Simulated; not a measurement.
# Simulated STM of Co monolayer on Be(0001), started antiferromagnetic, part 4 of 4

Aim: Tersoff-Hamann images and vacuum spectra of Co monolayer on Be(0001), started antiferromagnetic.

Plane-wave DFT, PBE, built-in PAW (the session's first sound run).

So far. Step 2 (Relaxing the slab): The work function of the upper face is 5.14 eV. Step 3 (Images and spectra): Over the biases and setpoints the corrugation runs from 0.0012 to 0.13 Å.

In doubt: warnings of the run leave room for a lower electronic state, so energies may not be the lowest and differences between runs may mislead.

### 5. A changed input: kpoints.mp_grid.grid = [27, 45, 1]

Level of this step: plane-wave DFT, PBE, built-in PAW; Tersoff-Hamann images.

Another changed input: it repeats the earlier run that gave the images with kpoints.mp_grid.grid from [18, 30, 1] to [27, 45, 1]; its output block differs too.

The input, input.yaml:

```yaml
crystal:
  lattice:
    - [4.58, 0.0, 0.0]
    - [1.145, 1.9831981747, 0.0]
    - [0.0, 0.0, 24.17686]
  atoms:
    - { symbol: Be, position: [0.0, 0.0, 0.3515758457] }
    - { symbol: Be, position: [0.5, 0.0, 0.3515758457] }
    - { symbol: Be, position: [0.33333333, 0.66666667, 0.4257879228] }
    - { symbol: Be, position: [0.83333333, 0.66666667, 0.4257879228] }
    - { symbol: Be, position: [-0.0006514928, 0.0006514928, 0.5004263189] }
    - { symbol: Be, position: [0.4993473687, 0.0006526313, 0.5004267311] }
    - { symbol: Be, position: [0.3321469631, 0.6678530369, 0.5756985455] }
    - { symbol: Be, position: [0.8321435128, 0.6678564872, 0.5756972665] }
    - { symbol: Co, position: [-0.0019160448, 0.0019160448, 0.6514329393], spin: 3.0 }
    - { symbol: Co, position: [0.4980840713, 0.0019159287, 0.6514335013], spin: -3.0 }
magnetization:
  spin_polarized: true
kpoints:
  mp_grid: { grid: [27, 45, 1] }
hamiltonian:
  xc: pbe
scf:
  occupations: { method: fermi_dirac, width: 0.05 }
  convergence: { dr2_threshold: 1.0e-09 }
  n_extra_bands: 22
efield:
  axis: 3
  dipole_correction: true
  ramp_position: 0.97
  ramp_width: 0.06
output:
  band_densities: [{ e_range: [-1.0, 0] }, { e_range: [0, 1.0] }]
  write_potential: true
  write_density: true
  volumetric_format: npy
```

Run with:

```bash
$ dft run input.yaml --threads 4 --pin off --max-ram 6144MiB --backend cpu --events-out ev --progress --plain --runs-dir out
```

Numbers of over 12 decimals in the logs are rounded to 6 here.

The program printed:

```text
[...]
Crystal: 10 atoms, lattice volume = 219.600 Å³
Basis set: ecut = 420 eV, 4315 PW (Γ)
Bands: 47, of which v1, the nominal top of the filled ones, is band 25 counted from 1 (24 counted from 0)
Symmetry: 1 space group operations
k-points: 608 of 1215 (time reversal used)
[...]
Starting moments: Σ|m| = 6 μB on 2 of 10 sites
[...]
SCF iter   1: F=—  HF=-10993.929266 eV  |F-HF|=—  |Δ(HF+E_count)|=         —  Δρ=7.17e-2 (↑7.17e-2 ↓7.17e-2)  dr2=2.08e1  dr2_m=8.46e0  M=0.000 μB ∫|m|=3.013 μB  β_m=0.30  ethr=3.10e-3  p=0.000 e·Å  D=1.19e-6 V/Å  ΔV_dip=-0.00 eV  dr2_dipole=2.41e0  V_vac-E_F(+/−)=8.51/8.51 eV  ⟨swp⟩=10.6  Hψ=417038  notcnv=0  defer=9793
[...]
SCF iter  19: F=-10991.887955 eV  HF=-10991.887955 eV  |F-HF|=2.35e-10  |Δ(HF+E_count)|=  6.18e-11  Δρ=2.08e-7 (↑1.06e-7 ↓2.08e-7)  dr2=2.11e-10  dr2_m=8.06e-12  M=-0.000 μB ∫|m|=0.811 μB  ethr=1.00e-12  p=0.006 e·Å  D=4.85e-3 V/Å  ΔV_dip=-0.12 eV  dr2_dipole=2.02e-11  V_vac-E_F(+/−)=5.14/5.26 eV  ⟨swp⟩=16.5  Hψ=394835  notcnv=0
SCF 1 converged in 19 iterations: F = -10991.887955 eV  dr2 = 2.11e-10
[...]
SCF iter   7: F=-10991.887955 eV  HF=-10991.887955 eV  |F-HF|=6.15e-10  |Δ(HF+E_count)|=   4.91e-9  Δρ=5.01e-7 (↑5.01e-7 ↓2.81e-7)  dr2=4.92e-10  dr2_m=2.82e-10  M=-0.000 μB ∫|m|=0.811 μB  ethr=1.00e-12  p=0.006 e·Å  D=4.85e-3 V/Å  ΔV_dip=-0.12 eV  dr2_dipole=2.83e-12  V_vac-E_F(+/−)=5.14/5.26 eV  ⟨swp⟩=1.3  Hψ=132279  notcnv=0
SCF 2 converged in 7 iterations: F = -10991.887955 eV  dr2 = 4.92e-10
[...]
WARN: The input density's exchange-correlation potential varies sharply where the density is thin. Do not read a vacuum level from v_tot or v_xc, or from such a field of the output density. On a cell that repeats whose density bears no net charge and no dipole along the vacuum's axis use v_es (v_loc + v_h of the components); under efield.dipole_correction with no amplitude use v_es + v_field, which holds any external [...]
SCF converged after 19 iterations
the last check of whether an eigenvalue changes by more than its tolerance under the output density was not made (no_room)
Magnetization: -0.0000 μB (25.0000 up, 25.0000 down)
Absolute magnetization: 0.8109 μB (∫|ρ↑−ρ↓|, with the PAW one-centre terms)
[...]
Per-site moments (μB) at R_I (Å): [(0.000509874, 0.919351), (-0.000509811, 0.919351), (0.000416666, 0.919351), (-0.000416631, 0.919351), (0.0028606, 0.922463), (-0.00286086, 0.922466), (0.00373285, 0.927370), (-0.00373271, 0.927354), (0.368147, 0.931280), (-0.368154, 0.931273)]
Free energy (F): -10991.887955 eV
[...]
Internal energy: -10991.842508 eV  (E = F + TS)
E sigma→0 (E₀):  -10991.865232 eV
Entropy (-TS):   -0.045447 eV (-4.545 meV/atom)
Fermi energy:    0.964350 eV
Dipole field:    D = 0.004856 V/Å  (p = 0.005893 e·Å, saw-weighted, corrected)
Work function:   Φ+ = 5.1379 eV   Φ− = 5.2552 eV
[...]
--- Band table (eV; the first three rows and the last of 1216) ---
  k-point 0 ↑: bands = [... 21 lower, -0.7995, -0.1506, 0.3511, 0.7443, 1.1136, 1.2111, 1.9643, 2.1641, ... 18 higher]
  k-point 1 ↑: bands = [... 21 lower, -0.7903, -0.1684, 0.3490, 0.7412, 1.1156, 1.2196, 1.7744, 2.3379, ... 18 higher]
  k-point 2 ↑: bands = [... 21 lower, -0.7571, -0.2175, 0.3384, 0.7273, 1.1154, 1.2510, 1.5120, 2.5589, ... 18 higher]
  k-point 607 ↓: bands = [... 21 lower, -0.7858, 0.2759, 0.3019, 0.3358, 0.4475, 0.6732, 1.0936, 2.8140, ... 18 higher]
--- Band densities, each state counted as filled ---
  window                                       electrons  max residual (eV)  cut levels
  e_range: [-1, 0]                   2.827984 + 2.827984             6.0e-6           0
  e_range: [0, 1]                    2.239506 + 2.239506             5.0e-4           0
```

The job ended after 17 min (4 threads of AMD EPYC 9R14 (Zen 4), shared host; peak memory 5.4 GiB).

This step gave:

* energy at zero smearing: -10991.8652 eV
* work function, upper face: 5.138 eV
* work function, lower face: 5.255 eV
* dipole along the normal: 0.005893 e·Å
* decay constant at -1 V: 1.318 Å⁻¹
* decay constant at +1 V: 1.102 Å⁻¹
* step between the vacuum levels: -0.1174 eV

Tip height over the top atom over a1 and a2. Constant current at the density 7.787e-05 e/Å^3, sample bias -1 V.

Ten even steps from '_' (2.973 Å) to '@' (3.018 Å):
```
################################
######%%%%%%%%########%%%%%%%%##
****##%%@@@@%%##****##%%@@@@%%##
**++**%%@@@@@@##**++**%%@@@@@@##
++==++##@@@@@@##++==++##@@@@@@##
++--==**%%@@@@%%++--==**%%@@@@%%
++::::==##@@@@%%++::::==##@@@@%%
++::..::++%%@@%%++::..::++%%@@%%
++::__..==##%%##++::__..==##%%##
++::____::**%%##++::____::**%%##
++::____::++####++::____::++####
**--..__..==**##**--..__..==**##
**==::..::==**##**==::..::==**##
##++==::::==**####++==::::==**##
##**++====++**####**++====++**##
####****++****######****++****##
```
Columns: a1 from 0 to 0.938; rows upwards: a2 from 0 to 0.938.

Tip height over the top atom over a1 and a2. Constant current at the density 7.787e-05 e/Å^3, sample bias -1 V, tip polarisation 0.4 along the up spin.

Ten even steps from '0' (2.952 Å) to '9' (3.042 Å):
```
3445778887654433
3356788887765433
2346899987665433
2246899987665532
1235899987655542
1125799986555542
1014699986544442
1003689986444432
1002579986433432
1001478986433332
1001368986432333
2101368886432233
2212357887532233
3223467887543333
3334567887643333
3345678887654333
```
Columns: a1 from 0 to 0.938; rows upwards: a2 from 0 to 0.938.

Tip height over the top atom over a1 and a2. Constant current at the density 4.259e-04 e/Å^3, sample bias +1 V.

Ten even steps from '0' (2.989 Å) to '9' (3.017 Å):
```
9963125899631258
8863113688631136
7863102578631025
6763101367631013
4553100245531002
3442100134421001
2332100123321001
1222111112221111
2111122221111222
3211223332112233
4311235543112355
6421246664212466
7531246875312468
8742247887422478
9852136998521369
9862126898621268
```
Columns: a1 from 0 to 0.938; rows upwards: a2 from 0 to 0.938.

Tip height over the top atom over a1 and a2. Constant current at the density 4.259e-04 e/Å^3, sample bias +1 V, tip polarisation 0.4 along the up spin.

Values in Å, 16 rows by 16 columns:
```
3.014 3.013 3.006 2.998 2.993 2.996 3.005 3.014 3.018 3.016 3.008 2.999 2.992 2.994 3.001 3.010
3.012 3.012 3.006 2.998 2.992 2.994 3.001 3.010 3.016 3.016 3.009 2.999 2.992 2.992 2.998 3.006
3.009 3.010 3.006 2.998 2.992 2.991 2.997 3.006 3.012 3.013 3.008 3.000 2.992 2.990 2.994 3.002
3.005 3.007 3.005 2.998 2.992 2.990 2.994 3.001 3.008 3.010 3.007 2.999 2.992 2.988 2.991 2.998
3.000 3.004 3.002 2.998 2.992 2.989 2.991 2.997 3.003 3.006 3.004 2.999 2.992 2.988 2.989 2.994
2.997 3.000 3.000 2.997 2.992 2.990 2.990 2.994 2.999 3.002 3.001 2.997 2.992 2.988 2.988 2.992
2.994 2.997 2.997 2.996 2.993 2.991 2.991 2.993 2.996 2.998 2.998 2.996 2.992 2.990 2.989 2.991
2.993 2.995 2.995 2.995 2.994 2.994 2.994 2.994 2.995 2.996 2.996 2.995 2.993 2.991 2.991 2.992
2.994 2.994 2.994 2.994 2.995 2.996 2.997 2.997 2.996 2.995 2.994 2.993 2.993 2.994 2.994 2.994
2.997 2.995 2.993 2.994 2.996 2.999 3.001 3.001 2.999 2.996 2.993 2.993 2.994 2.996 2.998 2.998
3.000 2.997 2.994 2.993 2.996 3.001 3.005 3.006 3.003 2.998 2.994 2.992 2.994 2.998 3.001 3.002
3.005 3.000 2.995 2.994 2.997 3.002 3.008 3.010 3.008 3.002 2.996 2.993 2.994 2.999 3.004 3.006
3.009 3.004 2.997 2.994 2.996 3.003 3.010 3.014 3.012 3.006 2.998 2.993 2.994 2.999 3.006 3.010
3.012 3.007 3.000 2.995 2.996 3.002 3.011 3.016 3.016 3.010 3.001 2.995 2.994 2.999 3.007 3.012
3.014 3.010 3.002 2.996 2.995 3.001 3.010 3.017 3.018 3.013 3.004 2.996 2.993 2.998 3.006 3.013
3.015 3.012 3.005 2.997 2.994 2.999 3.008 3.016 3.019 3.016 3.007 2.997 2.993 2.996 3.004 3.012
```
Columns: a1 from 0 to 0.938; rows upwards: a2 from 0 to 0.938.

```
                                                 quantity  this run  earlier run  difference
                           work function, upper face (eV)     5.138        5.139     -0.0016
                           work function, lower face (eV)     5.255        5.262     -0.0063
                            dipole along the normal (e·Å)  0.005893     0.006129     -2.4e-4
                             decay constant at -1 V (Å⁻¹)     1.318        1.317      8.3e-4
               corrugation at -1 V, setpoint from 3 Å (Å)   0.04645      0.04651     -6.6e-5
corrugation at -1 V, setpoint from 3 Å, polarised tip (Å)   0.09154      0.09285     -0.0013
                             decay constant at +1 V (Å⁻¹)     1.102        1.103     -6.4e-4
               corrugation at +1 V, setpoint from 3 Å (Å)   0.02868      0.02928     -6.0e-4
```

What moves beyond 0.01 in its unit (for the dipole 0.5 % and 5e-5 e·Å, for corrugations under 0.1 Å a tenth of their size): dipole along the normal (-0.000236 e·Å).

### 6. Outcome

| Property | Result |
| --- | --- |
| work function | 5.14 eV |
| filled states, sample bias -0.3 V, setpoint the mean density at 3 Å | corrugation 0.13 Å, highest over Co |
| filled states, sample bias -0.3 V, setpoint the mean density at 5 Å | corrugation 0.014 Å, highest over Be |
| filled states, sample bias -1 V, setpoint the mean density at 3 Å | corrugation 0.047 Å, highest over Be |
| filled states, sample bias -1 V, setpoint the mean density at 5 Å | corrugation 0.0028 Å, too flat to name a site |
| filled states, sample bias -2 V, setpoint the mean density at 3 Å | corrugation 0.0056 Å, too flat to name a site |
| filled states, sample bias -2 V, setpoint the mean density at 5 Å | corrugation 0.0012 Å, too flat to name a site |
| empty states, sample bias +0.3 V, setpoint the mean density at 3 Å | corrugation 0.11 Å, highest over Co |
| empty states, sample bias +0.3 V, setpoint the mean density at 5 Å | corrugation 0.0051 Å, too flat to name a site |
| empty states, sample bias +1 V, setpoint the mean density at 3 Å | corrugation 0.029 Å, highest over Co |
| empty states, sample bias +1 V, setpoint the mean density at 5 Å | corrugation 0.0016 Å, too flat to name a site |
| empty states, sample bias +2 V, setpoint the mean density at 3 Å | corrugation 0.017 Å, highest over Co |
| empty states, sample bias +2 V, setpoint the mean density at 5 Å | corrugation 0.0016 Å, too flat to name a site |

In words: The bright spots lie over Co or, by bias and height, over Be in the filled states and over Co in the empty states, with corrugations from 0.0012 to 0.13 Å. Between 3 and 5 Å the density falls as exp(−2κz) with κ from 1.10 to 1.41 Å⁻¹, so the current drops by a factor of 9.1 to 17 per ångström. A spin-polarised tip changes the corrugation; over all biases run the largest change is from 0.014 to 0.068 Å. Atoms of opposite moment, alike to a plain tip, then look different. The Tersoff-Hamann model takes an s-wave tip and leaves out forces between tip and sample. The in-plane cell was held at the value typed in, not relaxed. The program found another magnetic order that lies lower in at least one run, so the order shown is not the ground state. The program flags that a lower electronic or magnetic state may exist in some of these runs, so differences between them are in doubt.

[Logs are printed without paths, hosts, clocks, repeated set-up lines and the standing remarks that a program may print on its own settings, such as how far it seeks lower states.]

[Hosts, paths, dates, database ids (printed as entryN), source tags and the programs' standing remarks are cut or masked in the printed files.]
